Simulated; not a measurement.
# Scatterers in a linear W chain

Wanted: T(E), conductance and thermopower of the chain with each of a few defects.

Program: an electronic-structure code. Level of theory: DFT PBE, plane waves, PAW; relaxation of a chain's period, in the first sound run; inputs show where later runs differ. Results are calculated unless marked as measured.

### 1. Set-up

The cell holds 1 atom: 1 W. Cell: a = 7.500 Å, b = 7.500 Å, c = 3.013 Å, α = 90.0°, β = 90.0°, γ = 90.0°. Vacuum lies along a and b. The structure's axis is c.

### 2. Relaxation of atoms and period

Band widths follow the bond lengths, so the chain is relaxed first. The atoms and the third cell vector are free; the box across stays fixed as vacuum. Moments are seeded so that a magnetic state can form if it lies lower. A Fermi-Dirac smearing is set since the result may be a metal. The pressure printed is a third of the stress's trace over the whole box, vacuum included; only the stress along the axis is relaxed.

The input, input.yaml:

```yaml
crystal:
  lattice:
    - [7.5, 0.0, 0.0]
    - [0.0, 7.5, 0.0]
    - [0.0, 0.0, 3.0132]
  atoms:
    - { symbol: W, position: [0.5, 0.5, 0.0], spin: 2.0 }
magnetization:
  spin_polarized: true
kpoints:
  mp_grid: { grid: [1, 1, 27] }
scf:
  occupations: { method: fermi_dirac, width: 0.05 }
hamiltonian:
  xc: pbe
relax:
  cell: { fix: [a, b, alpha, beta, gamma] }
  max_steps: 60
```

On the command line:

```console
dft run input.yaml --threads 4 --pin off --max-ram 8192MiB --backend cpu --events-out ev --progress --plain --runs-dir out
```

Numbers of over 12 decimals in the logs are rounded to 6 here.

What it wrote:

```text
Engine: dft, x86_64-unknown-linux-gnu
Pseudopotentials: kind: paw
Pseudopotential: W, paw, valence charge 14, recommended cutoff 420 eV (normal), W.paw
Functional definition: PBE
  parameter kappa = 0.804
  parameter beta = 0.066725
  exchange = pbe_x(kappa = kappa, mu = beta*pi^2/3)
  correlation = pbe_c(beta = beta)
Crystal: 1 atoms, lattice volume = 169.493 Å³
Basis set: ecut = 420 eV, 3323 PW (Γ), exchange–correlation on 108×108×48 points (8 copies of the dense FFT grid, shifted against one another)
Bands: 12, of which v1, the nominal top of the filled ones, is band 7 counted from 1 (6 counted from 0)
Symmetry: 16 space group operations
Space group: P4/mmm (ITA 123), of the structure as read, at distance tolerance 5.5e-5 Å
Magnetic group: BNS 123.339 (UNI 999), of the structure as read, at distance tolerance 5.5e-5 Å
k-points: 14 of 27
Non-local potential: W, projectors of the file, l = 0: 3, l = 1: 2, l = 2: 2, l = 3: 1
PAW form: soft (Blöchl's): semilocal exchange-correlation on the pseudo side does not see the compensation charge
PAW one-centre angular grid: W, 590 points (default); XC on 64 Gauss nodes
Initial density: superposition of atomic densities (neutral atoms: chi_scale 0, normalization atom)
Starting moments: Σ|m| = 2 μB on 1 of 1 site
Initial wavefunctions: pseudopotential atomic-orbital guess
Functional: x = pbe(κ = 0.804, μ = 0.219515), c = pbe(β = 0.066725)
iter 1 solved again at ethr=2.50e-3 eV; its pass at ethr=3.10e-3 eV (dr2=3.50e-1 eV) is discarded
SCF iter   1: F=—  HF=-10377.407498 eV  |F-HF|=—  |Δ(HF+E_count)|=         —  Δρ=1.26e-2 (↑5.89e-3 ↓1.26e-2)  dr2=3.57e-1  dr2_m=1.05e-1  M=2.446 μB ∫|m|=2.446 μB  β_m=0.30  ethr=2.50e-3  ⟨swp⟩=1.0  Hψ=2381  notcnv=0
Mixer restart at iter 1: flushing history
preconditioner: auto → LDOS  [metal: Δε(μ)=0.050 eV  Ē_g=3.305 eV  σ=0.050 eV  W_gap=0.24  n_scr=12 (ndim 8)  ℏωp=7.0 eV  f_vac=0.606  D(μ)=5.45/eV (n_scr^D=42)]
spin=Collinear: LDOS preconditioning applied to the charge; magnetization (m = ρ↑ − ρ↓) channel mixes plain (no charge-response kernel on spin).
SCF iter   2: F=—  HF=-10377.445741 eV  |F-HF|=—  |Δ(HF+E_count)|=   3.82e-2  Δρ=9.43e-3 (↑6.07e-3 ↓9.43e-3)  dr2=1.58e-1  dr2_m=7.77e-2  M=2.594 μB ∫|m|=2.594 μB  β_m=0.64  ethr=2.50e-3  ⟨swp⟩=1.5  Hψ=370  notcnv=0
SCF iter   3: F=—  HF=-10377.892143 eV  |F-HF|=—  |Δ(HF+E_count)|=         —  Δρ=1.53e-2 (↑1.53e-2 ↓1.29e-2)  dr2=1.03e-1  dr2_m=2.78e-1  M=4.028 μB ∫|m|=4.028 μB  β_m=1.00  ethr=1.13e-3  ⟨swp⟩=3.0  Hψ=705  notcnv=0
Mixer restart at iter 3: flushing history
SCF iter   4: F=—  HF=-10377.936932 eV  |F-HF|=—  |Δ(HF+E_count)|=   4.48e-2  Δρ=2.97e-3 (↑2.97e-3 ↓2.20e-3)  dr2=2.26e-2  dr2_m=5.29e-3  M=4.263 μB ∫|m|=4.263 μB  β_m=0.64  ethr=3.57e-4  ⟨swp⟩=2.8  Hψ=809  notcnv=0  defer=8
SCF iter   5: F=—  HF=-10377.939987 eV  |F-HF|=—  |Δ(HF+E_count)|=   3.05e-3  Δρ=1.92e-3 (↑1.70e-3 ↓1.92e-3)  dr2=8.67e-4  dr2_m=4.78e-3  M=4.363 μB ∫|m|=4.363 μB  β_m=0.75  ethr=1.61e-4  ⟨swp⟩=2.4  Hψ=721  notcnv=0  defer=10
SCF iter   6: F=—  HF=-10377.944467 eV  |F-HF|=—  |Δ(HF+E_count)|=   4.48e-3  Δρ=8.91e-4 (↑8.17e-4 ↓8.91e-4)  dr2=1.35e-4  dr2_m=1.08e-3  M=4.403 μB ∫|m|=4.403 μB  β_m=0.88  ethr=6.19e-6  ⟨swp⟩=2.1  Hψ=623  notcnv=0  defer=11
SCF iter   7: F=—  HF=-10377.946323 eV  |F-HF|=—  |Δ(HF+E_count)|=   1.86e-3  Δρ=4.95e-4 (↑4.95e-4 ↓4.48e-4)  dr2=2.50e-5  dr2_m=3.40e-4  M=4.458 μB ∫|m|=4.458 μB  β_m=0.94  ethr=9.64e-7  ⟨swp⟩=2.4  Hψ=641  notcnv=0  defer=11
SCF iter   8: F=—  HF=-10377.946751 eV  |F-HF|=—  |Δ(HF+E_count)|=   4.28e-4  Δρ=3.87e-4 (↑3.87e-4 ↓3.44e-4)  dr2=2.39e-5  dr2_m=2.04e-4  M=4.501 μB ∫|m|=4.501 μB  β_m=0.55  ethr=1.79e-7  ⟨swp⟩=2.3  Hψ=621  notcnv=0  defer=11
SCF iter   9: F=-10377.947163 eV  HF=-10377.947152 eV  |F-HF|=1.10e-5  |Δ(HF+E_count)|=   4.02e-4  Δρ=1.37e-4 (↑1.37e-4 ↓1.13e-4)  dr2=1.58e-5  dr2_m=1.88e-5  M=4.587 μB ∫|m|=4.587 μB  β_m=0.85  ethr=1.71e-7  ⟨swp⟩=3.5  Hψ=777  notcnv=0  defer=11
SCF iter  10: F=-10377.947187 eV  HF=-10377.947178 eV  |F-HF|=8.94e-6  |Δ(HF+E_count)|=   2.58e-5  Δρ=4.91e-5 (↑4.91e-5 ↓4.72e-5)  dr2=7.50e-7  dr2_m=3.34e-6  M=4.596 μB ∫|m|=4.596 μB  β_m=0.92  ethr=1.13e-7  ⟨swp⟩=2.4  Hψ=612  notcnv=0  defer=11
SCF iter  11: F=-10377.947192 eV  HF=-10377.947192 eV  |F-HF|=1.70e-7  |Δ(HF+E_count)|=   1.39e-5  Δρ=3.27e-5 (↑3.27e-5 ↓2.74e-5)  dr2=1.44e-7  dr2_m=1.38e-6  M=4.609 μB ∫|m|=4.609 μB  β_m=0.96  ethr=5.35e-9  ⟨swp⟩=3.5  Hψ=718  notcnv=0  defer=11
SCF iter  12: F=-10377.947193 eV  HF=-10377.947193 eV  |F-HF|=2.48e-8  |Δ(HF+E_count)|=   9.47e-7  Δρ=8.69e-6 (↑8.69e-6 ↓7.62e-6)  dr2=1.59e-8  dr2_m=1.01e-7  M=4.604 μB ∫|m|=4.604 μB  β_m=0.91  ethr=1.03e-9  ⟨swp⟩=3.4  Hψ=698  notcnv=0  defer=11
SCF iter  13: F=-10377.947193 eV  HF=-10377.947193 eV  |F-HF|=1.18e-9  |Δ(HF+E_count)|=   6.08e-8  Δρ=2.17e-6 (↑2.17e-6 ↓2.02e-6)  dr2=1.25e-9  dr2_m=6.59e-9  M=4.605 μB ∫|m|=4.605 μB  β_m=0.96  ethr=1.13e-10  ⟨swp⟩=2.3  Hψ=557  notcnv=0  defer=11
SCF iter  14: F=-10377.947193 eV  HF=-10377.947193 eV  |F-HF|=2.53e-10  |Δ(HF+E_count)|=   4.50e-9  Δρ=4.01e-7 (↑4.01e-7 ↓3.54e-7)  dr2=7.70e-11  dr2_m=2.05e-10  M=4.605 μB ∫|m|=4.605 μB  ethr=8.91e-12  ⟨swp⟩=1.1  Hψ=1011  notcnv=0
at 1 of the mixer's solves, the last at iteration 8, it left a direction of its history that read negative out of its fit and stepped the other way along it
SCF 1 converged in 14 iterations: F = -10377.947193 eV  dr2 = 7.70e-11
  greatest PAW one-centre occupation: 1.000 electrons in one spin orbital (limit 2), on the W atom at site 0 (counted from 0), in its partial waves of l = 0
relax step   1: F+E_penalty+E_count = -10377.94719322 eV  Δ(F+E_penalty+E_count) = +0.000e0 eV  max|allowed force component| = 0.000e0 eV/Å  Δτ_max = 0.0000 Å  P = -1.013 GPa  Ω = 169.493 Å³  fix = [a, b, alpha, beta, gamma]  reactions: a -0.145, b -0.145 GPa  (14 SCF iters, dr2 threshold 1.00e-7 eV, accepted)
Crystal: 1 atoms, lattice volume = 161.673 Å³
Basis set: ecut = 420 eV, 3145 PW (Γ), exchange–correlation on 108×108×48 points (8 copies of the dense FFT grid, shifted against one another)
Initial density: handed on by an earlier stage of this run
Starting moments: Σ|m| = 2 μB on 1 of 1 site; this step starts from the density that it was given
Initial wavefunctions: those handed on with the density
iter 1 solved again at ethr=5.91e-5 eV; its pass at ethr=3.10e-3 eV (dr2=8.27e-3 eV) is discarded
[...]
SCF iter  10: F=-10378.365919 eV  HF=-10378.365919 eV  |F-HF|=1.36e-10  |Δ(HF+E_count)|=   3.55e-8  Δρ=1.22e-6 (↑1.22e-6 ↓5.87e-7)  dr2=1.27e-9  dr2_m=9.11e-10  M=2.985 μB ∫|m|=2.985 μB  ethr=1.38e-10  ⟨swp⟩=2.1  Hψ=1074  notcnv=0
SCF 3 converged in 10 iterations: F = -10378.365919 eV  dr2 = 1.27e-9
relax step   3: F+E_penalty+E_count = -10378.36591852 eV  Δ(F+E_penalty+E_count) = -2.359e-1 eV  max|allowed force component| = 0.000e0 eV/Å  Δτ_max = 0.0000 Å  P = -1.788 GPa  Ω = 153.410 Å³  energy of the carried Pulay correction = +5.304e-4 eV  fix = [a, b, alpha, beta, gamma]  reactions: a -0.169, b -0.169 GPa  (10 SCF iters, dr2 threshold 1.00e-7 eV, accepted)
[...]
relax step   4: F+E_penalty+E_count = -10378.67958164 eV  Δ(F+E_penalty+E_count) = -3.137e-1 eV  max|allowed force component| = 0.000e0 eV/Å  Δτ_max = 0.0000 Å  P = -2.135 GPa  Ω = 145.147 Å³  energy of the carried Pulay correction = +8.392e-4 eV  fix = [a, b, alpha, beta, gamma]  reactions: a -0.220, b -0.220 GPa  (9 SCF iters, dr2 threshold 1.00e-7 eV, accepted)
[...]
relax step   5: F+E_penalty+E_count = -10378.96081452 eV  Δ(F+E_penalty+E_count) = -2.812e-1 eV  max|allowed force component| = 0.000e0 eV/Å  Δτ_max = 0.0000 Å  P = -2.225 GPa  Ω = 136.885 Å³  energy of the carried Pulay correction = +1.178e-3 eV  fix = [a, b, alpha, beta, gamma]  reactions: a -0.232, b -0.232 GPa  (30 SCF iters, dr2 threshold 1.00e-7 eV, accepted)
[...]
relax step   6: F+E_penalty+E_count = -10379.12413765 eV  Δ(F+E_penalty+E_count) = -1.633e-1 eV  max|allowed force component| = 0.000e0 eV/Å  Δτ_max = 0.0000 Å  P = -0.059 GPa  Ω = 128.622 Å³  energy of the carried Pulay correction = +1.551e-3 eV  fix = [a, b, alpha, beta, gamma]  reactions: a -0.231, b -0.231 GPa  (11 SCF iters, dr2 threshold 1.00e-7 eV, accepted)
[...]
relax step   7: F+E_penalty+E_count = -10379.12440007 eV  Δ(F+E_penalty+E_count) = -2.624e-4 eV  max|allowed force component| = 0.000e0 eV/Å  Δτ_max = 0.0000 Å  P = -0.166 GPa  Ω = 128.984 Å³  energy of the carried Pulay correction = +1.534e-3 eV  fix = [a, b, alpha, beta, gamma]  reactions: a -0.231, b -0.231 GPa  (11 SCF iters, dr2 threshold 1.00e-7 eV, accepted)
Basis set: ecut = 420 eV, 2511 PW (Γ), exchange–correlation on 108×108×32 points (8 copies of the dense FFT grid, shifted against one another)
Initial wavefunctions: pseudopotential atomic-orbital guess (no wavefunctions were taken with the density)
iter 1 solved again at ethr=1.04e-7 eV; its pass at ethr=3.10e-3 eV (dr2=1.46e-5 eV) is discarded
SCF iter   1: F=—  HF=-10379.123828 eV  |F-HF|=—  |Δ(HF+E_count)|=         —  Δρ=5.56e-5 (↑5.56e-5 ↓5.56e-5)  dr2=2.25e-6  dr2_m=6.81e-12  M=0.000 μB ∫|m|=0.000 μB  β_m=0.65  ethr=1.04e-7  ⟨swp⟩=3.6  Hψ=3088  notcnv=0
preconditioner: auto → LDOS  [metal: Δε(μ)=0.063 eV  Ē_g=5.235 eV  σ=0.050 eV  W_gap=0.30  n_scr=8 (ndim 8)  ℏωp=8.0 eV  f_vac=0.625  D(μ)=2.96/eV (n_scr^D=20)]
spin=Collinear: LDOS preconditioning applied to the charge; magnetization (m = ρ↑ − ρ↓) channel mixes plain (no charge-response kernel on spin).
SCF iter   2: F=—  HF=-10379.123827 eV  |F-HF|=—  |Δ(HF+E_count)|=   6.26e-7  Δρ=2.00e-5 (↑2.00e-5 ↓1.99e-5)  dr2=3.33e-7  dr2_m=2.77e-12  M=0.000 μB ∫|m|=0.000 μB  β_m=0.61  ethr=1.61e-8  ⟨swp⟩=2.0  Hψ=536  notcnv=0
SCF iter   3: F=—  HF=-10379.123828 eV  |F-HF|=—  |Δ(HF+E_count)|=   2.80e-7  Δρ=3.56e-6 (↑3.56e-6 ↓3.55e-6)  dr2=1.75e-8  dr2_m=8.56e-13  M=0.000 μB ∫|m|=0.000 μB  β_m=0.72  ethr=2.38e-9  ⟨swp⟩=2.6  Hψ=544  notcnv=0
SCF iter   4: F=—  HF=-10379.123828 eV  |F-HF|=—  |Δ(HF+E_count)|=   9.77e-8  Δρ=9.55e-7 (↑9.51e-7 ↓9.55e-7)  dr2=1.92e-9  dr2_m=3.01e-13  M=0.000 μB ∫|m|=0.000 μB  β_m=0.81  ethr=1.25e-10  ⟨swp⟩=2.0  Hψ=424  notcnv=0
SCF iter   5: F=—  HF=-10379.123828 eV  |F-HF|=—  |Δ(HF+E_count)|=   4.34e-9  Δρ=2.81e-7 (↑2.80e-7 ↓2.81e-7)  dr2=2.48e-10  dr2_m=1.01e-13  M=0.000 μB ∫|m|=0.000 μB  β_m=0.84  ethr=1.37e-11  ⟨swp⟩=2.1  Hψ=447  notcnv=0
SCF iter   6: F=—  HF=-10379.123828 eV  |F-HF|=—  |Δ(HF+E_count)|=   8.00e-9  Δρ=8.91e-8 (↑8.71e-8 ↓8.91e-8)  dr2=1.08e-11  dr2_m=4.23e-14  M=0.000 μB ∫|m|=0.000 μB  β_m=0.86  ethr=1.77e-12  ⟨swp⟩=2.0  Hψ=426  notcnv=0
SCF iter   7: F=-10379.123828 eV  HF=-10379.123828 eV  |F-HF|=1.82e-12  |Δ(HF+E_count)|=  7.82e-11  Δρ=2.37e-8 (↑2.37e-8 ↓2.37e-8)  dr2=5.95e-13  dr2_m=5.94e-15  M=0.000 μB ∫|m|=0.000 μB  ethr=1.00e-12  ⟨swp⟩=4.2  Hψ=1291  notcnv=0
the starting moments were not kept: the SCF closed with an absolute magnetisation of 1.6e-6 μB, where they sum to 2 μB in size (1 site). That is at most 0.1 of that sum. Measured as dr2_m measures the in/out step, that magnetisation stands 6.0e-13 eV from none, at or under the dr2_threshold of 1.0e-11 eV: it is no larger than a step whose dr2_m would equal this threshold.
SCF 8 converged in 7 iterations: F = -10379.123828 eV  dr2 = 5.95e-13
relax step   8: F+E_penalty+E_count = -10379.12382760 eV  Δ(F+E_penalty+E_count) = +5.725e-4 eV  max|allowed force component| = 0.000e0 eV/Å  Δτ_max = 0.0000 Å  P = -0.170 GPa  Ω = 128.984 Å³  fix = [a, b, alpha, beta, gamma]  reactions: a -0.234, b -0.234 GPa  stress off target by 4.33e-2 GPa on what of the cell is left free  SCF on the basis re-selected at this cell (its energy is not comparable with the rows above)  (7 SCF iters)
basis re-selected at this cell: Δ(F+E_penalty+E_count) = +5.725e-4 eV, ΔP = -0.004 GPa vs the last step (what re-selecting the basis moved, of the pressure what is left beyond the Pulay correction that the steps carried, after the strain that the cell walked since its last selection, with what the two solves' SCF thresholds leave and, on support functions, any second-order correction that the steps lacked; it is no measure of the basis error at this ecutwfc). The dense FFT grid was sized anew with the basis: this SCF ran on 54×54×16 points, the steps before it on 54×54×24, so part of this shift can come from that change (see relax.cell in the input reference). [rest of the remark cut]
SCF converged after 7 iterations
Magnetization: 0.0000 μB (7.0000 up, 7.0000 down)
Absolute magnetization: 0.0000 μB (∫|ρ↑−ρ↓|, with the PAW one-centre terms)
Spin contamination: 0.0000 ħ² per cell (⟨S²⟩ above its minimum at these occupations)
Per-site moments (μB) at R_I (Å): [(9.034977555827356e-7, 0.945882)]
Free energy (F): -10379.123828 eV
Harris-Foulkes:  -10379.123828 eV  (|F-HF|=1.82e-12)
Internal energy: -10379.100189 eV  (E = F + TS)
E sigma→0 (E₀):  -10379.112008 eV
Entropy (-TS):   -0.023638 eV (-23.638 meV/atom)
Fermi energy:    -1.338717 eV
--- Per-component energies (eV) ---
  E_band       = -403.685229
  E_kinetic    = 445.741417
  E_local      = -2919.809245  (includes V_loc(G=0)·N_el)
  E_nonlocal   = 6.672472
  E_hartree    = 1210.700828
  E_xc         = -261.468049
  E_vxc        = -231.490145  (∫ρ·V_xc dr)
  E_paw        = -8563.764541  (= ΣΔE_a)
  E_vpaw       = -126.201320  (= ΣTr[D̂ρ^β])
  E_aug_tail   = -0.000061  (compensation charges beyond the density's cutoff)
  E_ewald      = -297.173010
  E_smearing   = -0.023638  (= −TS)
  E_closure    = 0.000000  (closes the sum)
  Σ components = -10379.123828   (vs F -10379.123828, Δ=0.00e0)
--- Forces (eV/Å), atoms counted from 1 ---
  atom   1  W      0.00000000     0.00000000     0.00000000
  max |Σ_I F_I| component: 1.01e-28 eV/Å
--- Stress (GPa, compression-positive) ---
       -0.233798       0.000000       0.000000
        0.000000      -0.233798       0.000000
        0.000000       0.000000      -0.043329
  P = ⅓ Tr σ = -0.1703 GPa (-1.703 kbar)
--- Relaxed structure (7 steps of the walk, 7 accepted, 1 SCFs on fresh bases) ---
  F+E_penalty+E_count = -10379.12382760 eV   max|allowed force component| = 0.000e0 eV/Å   (the final SCF, on the basis selected at the relaxed cell)
  cell:  # Å, volume = 128.9839 Å³
    - [7.5, 0.0, 0.0]
    - [0.0, 7.5, 0.0]
    - [0.0, 0.0, 2.293047]
  atoms:
    - { symbol: W, position: [0.5, 0.5, 0.0] }
```

Wall time 8.2 s (4 threads of Intel Xeon Platinum 8488C (Sapphire Rapids), shared host); peak memory 0.51 GiB.

Step by step:

```
step  energy less that of the first step (eV)  largest force component (eV/Å)  pressure (GPa)  volume (Å³)
   1                                   0.0000                          0.0000           -1.01       169.49
   2                                  -0.1828                          0.0000           -1.52       161.67
   3                                  -0.4187                          0.0000           -1.79       153.41
   4                                  -0.7324                          0.0000           -2.14       145.15
   5                                  -1.0136                          0.0000           -2.22       136.88
   6                                  -1.1769                          0.0000           -0.06       128.62
   7                                  -1.1772                          0.0000           -0.17       128.98
  8*                                  -1.1766                          0.0000           -0.17       128.98
```

Relaxation steps marked * repeat the geometry before them on a plane-wave basis chosen anew for their cell, so energy and pressure can jump there.

```csv
cell as run,before,after,change
c (Å),3.013,2.293,-23.9 %
```

Final coordinates:

```
W
1.0
     7.50000    0.00000    0.00000
     0.00000    7.50000    0.00000
     0.00000    0.00000    2.29305
W
1
Direct
  0.50000 0.50000 0.00000
```

Numbers from this step:

* energy at zero smearing: -10379.1120 eV
* cell length along the wire: 2.293 Å

The cell's length comes to 2.293 Å with no moment. That is -24 % against the start, more than a small adjustment.

The cell shrank by 23.9 % in its periodic edges.

(Continued in part 2 of 5.)

[Logs are printed without paths, hosts, clocks, repeated set-up lines and the standing remarks that a program may print on its own settings, such as how far it seeks lower states.]

[Hosts, paths, dates, database ids (printed as entryN), source tags and the programs' standing remarks are cut or masked in the printed files.]
